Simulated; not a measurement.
# Angle-resolved view of BN on SnS2, part 4 of 5

Wanted: the spectral function of BN on SnS2 in each sheet's zone. Spin–orbit coupling is left out of the bands unless a step names it.

DFT, PBEsol, plane-wave PAW, default files, scalar-relativistic (the session's first sound run).

So far, gap on the k-mesh (eV): step 2 (relaxing the atoms) 0.793; step 3 (effective bands) 0.789.

## (4) Unfolding onto the lower sheet (continued)

Peaks of A(k,E) at the labelled points: for each region the eleven nearest the zero at most, each over 6 % of that point's highest, and the highest may be left out; weight and spread sum the levels within three half widths or 0.3 eV, so near peaks share levels. Peaks of the spectral function, the first 40 of 58 rows:

| point | weight on | E (eV) | A (1/eV) | weight near the peak | rms spread of levels (eV) |
| --- | --- | --- | --- | --- | --- |
| K | total | -4.87 | 6.131 | 1.943 | 0.052 |
| K | total | -4.31 | 6.721 | 1.995 | 0.004 |
| K | total | -3.85 | 3.76 | 1.177 | 0.057 |
| K | total | -2.63 | 4.55 | 1.345 | 0.002 |
| K | total | -1.95 | 5.537 | 2.382 | 0.088 |
| K | total | -1.23 | 4.047 | 1.95 | 0.091 |
| K | total | -1.07 | 4.01 | 2.03 | 0.115 |
| K | total | 1.99 | 3.172 | 0.998 | 0.01 |
| K | top | -4.87 | 5.899 | 1.94 | 0.052 |
| K | top | -3.69 | 0.676 | 0.186 | 0.04 |
| K | top | -2.63 | 4.441 | 1.345 | 0.002 |
| K | top | -1.95 | 4.881 | 2.015 | 0.084 |
| K | top | -1.05 | 0.865 | 0.346 | 0.147 |
| K | top | -0.73 | 0.71 | 0.213 | 0.043 |
| K | bottom | -4.31 | 6.394 | 1.975 | 0.004 |
| K | bottom | -3.85 | 3.451 | 0.991 | 0.003 |
| K | bottom | -2.13 | 0.972 | 0.367 | 0.079 |
| K | bottom | -1.23 | 3.556 | 1.684 | 0.09 |
| K | bottom | -1.07 | 3.165 | 1.684 | 0.09 |
| K | bottom | 1.99 | 3.13 | 0.987 | 0.01 |
| Γ | total | -5.13 | 3 | 0.947 | 0.007 |
| Γ | total | -3.61 | 0.643 | 0.18 | 0.002 |
| Γ | total | -3.05 | 0.636 | 0.411 | 0.141 |
| Γ | total | -2.77 | 0.995 | 0.41 | 0.14 |
| Γ | total | -1.35 | 9.997 | 3.124 | 0.032 |
| Γ | total | -0.95 | 6.999 | 2.027 | 0.017 |
| Γ | total | -0.01 | 0.623 | 0.149 | 0 |
| Γ | total | 1.49 | 3.218 | 0.997 | 0 |
| Γ | top | -5.13 | 1.323 | 0.419 | 0.009 |
| Γ | top | -3.61 | 0.606 | 0.18 | 0.002 |
| Γ | top | -3.05 | 0.58 | 0.409 | 0.141 |
| Γ | top | -2.77 | 0.92 | 0.409 | 0.14 |
| Γ | top | -2.39 | 0.451 | 0.118 | 0.001 |
| Γ | top | -1.29 | 0.402 | 0.156 | 0.091 |
| Γ | top | -0.01 | 0.48 | 0.149 | 0 |
| Γ | bottom | -5.13 | 1.677 | 0.528 | 0.004 |
| Γ | bottom | -1.35 | 9.671 | 2.97 | 0.017 |
| Γ | bottom | -0.95 | 6.916 | 1.999 | 0.008 |
| Γ | bottom | 1.49 | 3.15 | 0.977 | 0 |
| M | total | -5.03 | 3.261 | 1.018 | 0.015 |

From the valence-band maximum. Table of planar mean, electrostatic potential by z:

z (Å), planar mean, electrostatic potential (eV) and a bar from the least value:
```
        0        6.0 ##############################
        1        6.1 ##############################
        2        6.1 ##############################
        3        6.1 ##############################
        4        6.1 ##############################
        5        6.1 ##############################
        6        4.9 #############################
        7       -4.4 ##################
        8       -4.3 ##################
        9       -3.7 ###################
       10       -4.8 #################
       11        4.3 ############################
       12        4.8 ############################
       13      -19.9 
       14        1.2 ########################
       15        5.7 ##############################
       16        5.9 ##############################
       17        5.9 ##############################
       18        5.9 ##############################
       19        5.9 ##############################
       20        6.0 ##############################
```

Regions along c: top from 11.6 to 20.1 Å, bottom from 0.3 to 11.6 Å.

States with weight above 0.08 nearest the zero at K of the zone, within the window kept, -5.6 to 2.1 eV (levels that the program groups as degenerate share a row):

| E (eV) | weight, total | weight, top | weight, bottom |
| --- | --- | --- | --- |
| -2.64 | 0.45 | 0.45 | 0.00 |
| -2.63 | 0.45 | 0.45 | 0.00 |
| -2.13 | 0.82 | 0.57 | 0.25 |
| -1.97 | 0.78 | 0.69 | 0.09 |
| -1.92 | 0.75 | 0.72 | 0.03 |
| -1.23 | 0.98 | 0.05 | 0.93 |
| -1.05 | 0.47 | 0.10 | 0.37 |
| -1.04 | 0.48 | 0.10 | 0.38 |
| -0.77 | 0.08 | 0.08 | 0.00 |
| 1.99 | 0.98 | 0.01 | 0.97 |

States with weight above 0.08 nearest the zero at Γ of the zone, within the window kept, -5.6 to 2.1 eV (levels that the program groups as degenerate share a row):

| E (eV) | weight, total | weight, top | weight, bottom |
| --- | --- | --- | --- |
| -5.14 | 0.94 | 0.42 | 0.53 |
| -3.05 | 0.10 | 0.10 | 0.00 |
| -2.76 | 0.09 | 0.09 | 0.00 |
| -2.76 | 0.18 | 0.18 | 0.00 |
| -1.36 | 0.99 | 0.03 | 0.96 |
| -1.33 | 2.00 | 0.00 | 1.99 |
| -1.27 | 0.10 | 0.10 | 0.00 |
| -0.94 | 1.99 | 0.00 | 1.99 |
| 0.00 | 0.15 | 0.15 | 0.00 |
| 1.49 | 1.00 | 0.02 | 0.98 |

States with weight above 0.08 nearest the zero at M of the zone, within the window kept, -5.6 to 2.1 eV (levels that the program groups as degenerate share a row):

| E (eV) | weight, total | weight, top | weight, bottom |
| --- | --- | --- | --- |
| -2.38 | 0.64 | 0.23 | 0.41 |
| -2.38 | 0.32 | 0.12 | 0.20 |
| -1.27 | 0.63 | 0.63 | 0.00 |
| -1.07 | 0.33 | 0.02 | 0.31 |
| -1.07 | 0.66 | 0.04 | 0.62 |
| -1.03 | 0.67 | 0.01 | 0.66 |
| -1.02 | 0.33 | 0.00 | 0.33 |
| 0.00 | 0.62 | 0.60 | 0.01 |
| 0.79 | 0.67 | 0.01 | 0.66 |
| 0.80 | 0.33 | 0.00 | 0.33 |

The largest force component on a free atom is 0.056 eV/Å, a little over the usual target of 0.03 eV/Å.

## (5) With r²SCAN

This step: DFT, r2SCAN, plane-wave PAW, default files, scalar-relativistic.

The run is repeated with r²SCAN on the same cell, to see how much the levels hang on the functional.

Contents of input.yaml:

```yaml
crystal:
  lattice:
    - [7.428406258, 0.0, 0.0]
    - [-3.714203129, 6.4331885291, 0.0]
    - [0.0, 0.0, 20.272064295]
  atoms:
    - { symbol: "N", position: [0.0556669683, 0.2778257068, 0.6511759459] }
    - { symbol: "N", position: [0.055541072, 0.6110665775, 0.6503747329] }
    - { symbol: "N", position: [0.0555410749, 0.9444589251, 0.6503750861] }
    - { symbol: "N", position: [0.3889124442, 0.2778093178, 0.6539016974] }
    - { symbol: "N", position: [0.3889123989, 0.6110876011, 0.6539020328] }
    - { symbol: "N", position: [0.3889334225, 0.944458928, 0.6503747329] }
    - { symbol: "N", position: [0.7221743074, 0.2778256926, 0.6511752516] }
    - { symbol: "N", position: [0.7221906822, 0.6110875558, 0.6539016974] }
    - { symbol: "N", position: [0.7221742932, 0.9443330317, 0.6511759459] }
    - { symbol: B, position: [0.1668082223, 0.1667390791, 0.6516554666] }
    - { symbol: B, position: [0.1668082231, 0.5000538768, 0.6516553886] }
    - { symbol: B, position: [0.1666717675, 0.8333282325, 0.6501832082] }
    - { symbol: B, position: [0.4999461166, 0.1667390911, 0.6516550542] }
    - { symbol: B, position: [0.5000050731, 0.4999949269, 0.6542432122] }
    - { symbol: B, position: [0.4999461232, 0.8331917769, 0.6516553886] }
    - { symbol: B, position: [0.8333384248, 0.1666615752, 0.6504553231] }
    - { symbol: B, position: [0.8332609089, 0.5000538834, 0.6516550542] }
    - { symbol: B, position: [0.8332609209, 0.8331917777, 0.6516554666] }
    - { symbol: S, position: [0.3328352103, 0.1656686422, 0.4930229468] }
    - { symbol: S, position: [0.3328353076, 0.6671646924, 0.4930228974] }
    - { symbol: S, position: [0.8333339883, 0.1666660117, 0.4931077179] }
    - { symbol: S, position: [0.8343313578, 0.6671647897, 0.4930229468] }
    - { symbol: Sn, position: [0.1665920685, 0.3332950648, 0.4219744555] }
    - { symbol: Sn, position: [0.1666672756, 0.8333327244, 0.4214823398] }
    - { symbol: Sn, position: [0.6667048965, 0.3332951035, 0.4219744974] }
    - { symbol: Sn, position: [0.6667049352, 0.8334079315, 0.4219744555] }
    - { symbol: S, position: [-0.0002653095, 0.0002653095, 0.350507314] }
    - { symbol: S, position: [-0.0002654364, 0.4994674651, 0.3505073258] }
    - { symbol: S, position: [0.5005325349, 0.0002654364, 0.3505073258] }
    - { symbol: S, position: [0.5000006982, 0.4999993018, 0.3507972918] }
kpoints:
  mp_grid: { grid: [6, 6, 1] }
scf:
  occupations: { method: fermi_dirac, width: 0.02 }
  n_extra_bands: 24
hamiltonian:
  xc: r2scan
  pseudopotentials: { kind: paw }
output:
  forces: true
  write_potential: true
  volumetric_format: []
  eigenstates:
    kpoints:
      - [0.0, 0.0, 0.0]
      - [-0.0625, -0.0625, 0.0]
      - [-0.125, -0.125, 0.0]
      - [-0.1875, -0.1875, 0.0]
      - [-0.25, -0.25, 0.0]
      - [-0.3125, -0.3125, 0.0]
      # [... 29 more points ...]
      - [0.125, -0.25, 0.0]
      - [0.0625, -0.125, 0.0]
    e_range: [-6.0, 4.0]
    unfold:
      supercell_matrix: [[3, 0, 0], [0, 3, 0], [0, 0, 1]]
      layers: { axis: 3, edges: [0.015397, 0.572379, 0.989544] }
efield:
  axis: 3
  dipole_correction: true
```

The run is started by

```bash
$ dft run input.yaml --threads 4 --pin off --max-ram 14336MiB --backend cpu --events-out ev --progress --plain --runs-dir out
```

Numbers of over 12 decimals in the logs are rounded to 6 here.

The log of the run:

```text
[...]
Crystal: 30 atoms, lattice volume = 968.768 Å³
Basis set: ecut = 500 eV, 24703 PW (Γ), exchange–correlation on 240×240×600 points (64 copies of the dense FFT grid, shifted against one another)
Bands: 112, of which v1, the nominal top of the filled ones, is band 88 counted from 1 (87 counted from 0)
Symmetry: 6 space group operations
[...]
k-points: 7 of 36 (time reversal used)
[...]
SCF iter   1: F=—  HF=-36302.897618 eV  |F-HF|=—  |Δ(HF+E_count)|=         —  Δρ=5.27e-3  dr2=3.96e-1  dr2_τ=3.48e0  ethr=1.77e-3  p=0.214 e·Å  D=4.00e-2 V/Å  ΔV_dip=-0.81 eV  dr2_dipole=1.54e-3  V_vac-E_F(+/−)=5.00/5.79 eV  ⟨swp⟩=9.1  Hψ=4267  notcnv=0  defer=56
[...]
SCF iter   9: F=-36303.548446 eV  HF=-36303.548446 eV  |F-HF|=5.11e-9  |Δ(HF+E_count)|=   1.83e-8  Δρ=1.06e-6  dr2=8.29e-9  dr2_τ=9.46e-10  ethr=5.68e-11  p=0.055 e·Å  D=1.03e-2 V/Å  ΔV_dip=-0.21 eV  dr2_dipole=5.13e-10  V_vac-E_F(+/−)=5.54/5.74 eV  ⟨swp⟩=23.1  Hψ=7819  notcnv=0
SCF 1 converged in 9 iterations: F = -36303.548446 eV  dr2 = 8.29e-9
[...]
SCF converged after 9 iterations
Free energy (F): -36303.548446 eV
[...]
Internal energy: -36303.548446 eV  (E = F + TS)
E sigma→0 (E₀):  -36303.548446 eV
Fermi energy:    -0.181280 eV
Dipole field:    D = 0.010272 V/Å  (p = 0.054991 e·Å, saw-weighted, corrected)
Work function:   Φ+ = 5.5368 eV   Φ− = 5.7450 eV
[...]
--- Forces (eV/Å), atoms counted from 1 ---
  atom   1  N     -0.00095564    -0.00055174     0.00990666
  atom   2  N     -0.00000000     0.00451625     0.00956939
  atom   3  N      0.00391119    -0.00225813     0.00956939
  atom   4  N     -0.00000000    -0.00301736     0.03877589
  atom   5  N     -0.00261311     0.00150868     0.03877589
  atom   6  N     -0.00391119    -0.00225813     0.00956939
  atom   7  N      0.00095564    -0.00055174     0.00990666
  atom   8  N      0.00261311     0.00150868     0.03877589
  atom   9  N     -0.00000000     0.00110348     0.00990666
  atom  10  B      0.00427289     0.00730998     0.05582239
  atom  11  B      0.00846708     0.00004544     0.05582239
  atom  12  B      0.00000000     0.00000000     0.05261443
  atom  13  B     -0.00427289     0.00730998     0.05582239
  atom  14  B      0.00000000     0.00000000     0.04131746
  atom  15  B      0.00419419    -0.00735542     0.05582239
  atom  16  B      0.00000000     0.00000000     0.08227620
  atom  17  B     -0.00846708     0.00004544     0.05582239
  atom  18  B     -0.00419419    -0.00735542     0.05582239
  atom  19  S      0.00000000     0.00302513    -0.07922429
  atom  20  S      0.00261984    -0.00151257    -0.07922429
  atom  21  S      0.00000000     0.00000000    -0.08493044
  atom  22  S     -0.00261984    -0.00151257    -0.07922429
  atom  23  Sn     0.00033857     0.00019548    -0.06004264
  atom  24  Sn    -0.00000000     0.00000000    -0.06114109
  atom  25  Sn    -0.00033857     0.00019548    -0.06004264
  atom  26  Sn    -0.00000000    -0.00039095    -0.06004264
  atom  27  S      0.00225394    -0.00130131    -0.03001688
  atom  28  S     -0.00000000     0.00260263    -0.03001688
  atom  29  S     -0.00225394    -0.00130131    -0.03001688
  atom  30  S     -0.00000000    -0.00000000    -0.03204427
  max |Σ_I F_I| component: 6.90e-5 eV/Å
--- Band table (eV; the first three rows and the last of 7) ---
  k-point 0: bands = [... 84 lower, -1.8170, -1.8170, -0.6811, -0.6811, 0.3235, 0.3235, 0.3349, 1.1364, ... 20 higher]
  k-point 1: bands = [... 84 lower, -1.8605, -1.7265, -0.8324, -0.8283, 0.4562, 0.6174, 0.6270, 1.4152, ... 20 higher]
  k-point 2: bands = [... 84 lower, -1.7704, -1.6775, -1.2197, -1.2093, 0.8107, 1.1970, 1.2093, 1.6149, ... 20 higher]
  k-point 6: bands = [... 84 lower, -1.8266, -1.4532, -1.4006, -1.3926, 1.5243, 1.5713, 1.5805, 1.6064, ... 20 higher]
```

Elapsed: 5.3 min, on 4 threads of Arm Neoverse V2, shared host; peak memory 6.5 GiB; 21 min of CPU time.

Numbers from this step:

```yaml
free_energy: -36303.5484 eV
fermi_energy: -0.1813 eV
gap_on_the_k_mesh: 1.005 eV
ionisation_potential_upper_face: 6.037 eV
upper_vacuum_level_less_the_lowest_empty_level_kohn_sham_affinity: 5.032 eV
ionisation_potential_lower_face: 6.245 eV
```

A(k,E), total over k along the path and E. Zero: valence-band maximum.

Ten even steps from '_' (0.02 eV⁻¹) to '@' (4.15 eV⁻¹), each cell a mean:
```
______::::........__________________________....::::..______
____....____________________________________....______..____
__....________________________________________________....__
::..__________________________________....______________..::
..________________________________________________________..
____________________________________________________________
--..____________________________________________________::--
..--..______________________________________________..==--..
____--__________________________________________..--==..____
....::--......__________....__________......--====--........
**++====--::..::..::::**@@%%--::::..::--==----::::::::==****
....::----::........++%%++**%%--........::--::....::--::....
______..--........::--::__..--==..______::--..__....________
________--::____..--==______::--==____..--......::::________
____....__....__::::..________..--++::::::::::::____....____
....______::..::::==__________--..----::......________......
++==--..____--::::::____________....====..__..____..::==++++
__....::____::++==..____________==__--==::____............__
____........++--::______________::::::__--==::====--..______
______..::::::--==______________..++______::++++--....______
________..==::::--..____________----______......--::________
________..::__--__----::::::--==::..::..::::______::________
```
Columns: k along the path (Å⁻¹) from 0 to 4.00; rows upwards: E (eV) from -5.2 to 2.30.

Peaks of A(k,E) at the labelled points: for each region the eleven nearest the zero at most, each over 6 % of that point's highest, and the highest may be left out; weight and spread sum the levels within three half widths or 0.3 eV, so near peaks share levels. Peaks of the spectral function:

| point | weight on | E (eV) | A (1/eV) | weight near the peak | rms spread of levels (eV) |
| --- | --- | --- | --- | --- | --- |
| K | total | -3.32 | 4.057 | 1.346 | 0.046 |
| K | total | -2.48 | 0.5 | 0.124 | 0.001 |
| K | total | -1.22 | 4.682 | 1.509 | 0.023 |
| K | total | 0 | 3.189 | 0.984 | 0 |
| K | total | 1 | 1.656 | 0.51 | 0.005 |
| K | top | 0 | 3.096 | 0.973 | 0 |
| K | bottom | -3.32 | 4.047 | 1.342 | 0.045 |
| K | bottom | -2.48 | 0.484 | 0.121 | 0.001 |
| K | bottom | -1.22 | 4.615 | 1.494 | 0.023 |
| K | bottom | 1 | 1.624 | 0.51 | 0.005 |
| Γ | total | -1.32 | 6.891 | 2.719 | 0.094 |
| Γ | total | 1 | 0.631 | 0.191 | 0.005 |
| Γ | total | 1.82 | 0.749 | 0.228 | 0 |
| Γ | top | -1.32 | 6.349 | 2.023 | 0.027 |
| Γ | bottom | -3.16 | 0.193 | 0.072 | 0.077 |
| Γ | bottom | -2.48 | 0.175 | 0.045 | 0.001 |
| Γ | bottom | -1.54 | 1.844 | 0.624 | 0.085 |
| Γ | bottom | -1.24 | 0.566 | 0.696 | 0.124 |
| Γ | bottom | 1 | 0.618 | 0.191 | 0.005 |
| Γ | bottom | 1.82 | 0.68 | 0.209 | 0 |
| M | total | -4.84 | 0.624 | 0.193 | 0.055 |
| M | total | -4.32 | 3.393 | 1.044 | 0.039 |
| M | total | -3.92 | 3.053 | 0.935 | 0.049 |
| M | total | -2.56 | 2.302 | 0.713 | 0.016 |
| M | total | -1.78 | 0.454 | 0.089 | 0.002 |
| M | total | -1.38 | 1.456 | 0.437 | 0.051 |
| M | total | -0.92 | 3.005 | 0.952 | 0.031 |
| M | total | 1.96 | 1.77 | 0.684 | 0.088 |
| M | top | -4.32 | 3.153 | 0.997 | 0.006 |
| M | top | -1.38 | 0.435 | 0.106 | 0.07 |
| M | top | -0.92 | 2.79 | 0.883 | 0.018 |
| M | bottom | -4.88 | 0.513 | 0.192 | 0.055 |
| M | bottom | -3.92 | 2.864 | 0.932 | 0.048 |
| M | bottom | -3.22 | 0.211 | 0.048 | 0.106 |
| M | bottom | -2.56 | 2.266 | 0.709 | 0.013 |
| M | bottom | -1.78 | 0.392 | 0.089 | 0.002 |
| M | bottom | -1.38 | 1.02 | 0.331 | 0.043 |
| M | bottom | -0.9 | 0.218 | 0.069 | 0.091 |
| M | bottom | 1.96 | 1.73 | 0.672 | 0.089 |

From the valence-band maximum. The planar mean, electrostatic potential by z:

| z (Å) | planar mean, electrostatic potential (eV) |
| --- | --- |
| 0.0 | 6.14 |
| 0.5 | 6.19 |
| 1.0 | 6.24 |
| 1.5 | 6.24 |
| 2.0 | 6.24 |
| 2.5 | 6.24 |
| 3.0 | 6.24 |
| 3.5 | 6.24 |
| 4.0 | 6.24 |
| 4.5 | 6.23 |
| 5.0 | 6.20 |
| 5.5 | 6.00 |
| 6.0 | 5.00 |
| 6.5 | 0.459 |
| 7.0 | -4.32 |
| 7.5 | -5.47 |
| 8.0 | -4.37 |
| 8.5 | -1.44 |
| 9.0 | -3.78 |
| 9.5 | -5.51 |
| 10.0 | -4.77 |
| 10.5 | -0.973 |
| 11.0 | 4.44 |
| 11.5 | 5.60 |
| 12.0 | 4.92 |
| 12.5 | -0.196 |
| 13.0 | -19.8 |
| 13.5 | -17.0 |
| 14.0 | 1.37 |
| 14.5 | 5.21 |
| 15.0 | 5.90 |
| 15.5 | 6.01 |
| 16.0 | 6.03 |
| 16.5 | 6.04 |
| 17.0 | 6.04 |
| 17.5 | 6.04 |
| 18.0 | 6.04 |
| 18.5 | 6.04 |
| 19.0 | 6.04 |
| 19.5 | 6.06 |
| 20.0 | 6.11 |

Levels are drawn here with a half width of 0.1 eV, so heights of A(k,E) don't compare between steps with other widths.

Side by side:

| quantity | this run | base run | difference |
| --- | --- | --- | --- |
| ionisation potential, upper face (eV) | 6.0368 | 5.8799 | 0.157 |
| upper vacuum level less the lowest empty level (Kohn–Sham affinity) (eV) | 5.0322 | 5.0904 | -0.0582 |
| gap on the k-mesh (eV) | 1.0046 | 0.78944 | 0.215 |

The two runs differ clearly in the gap on the k-mesh: 1.00 eV against 0.789 eV.

[end of part 4 of 5]

[Logs are printed without paths, hosts, clocks, repeated set-up lines and the standing remarks that a program may print on its own settings, such as how far it seeks lower states.]

[Hosts, paths, dates, database ids (printed as entryN), source tags and the programs' standing remarks are cut or masked in the printed files.]

[Maps of the electrostatic potential energy from the program leave out the sawtooth potential of an applied field or a dipole correction, so their vacuum need not be flat; work functions include it.]
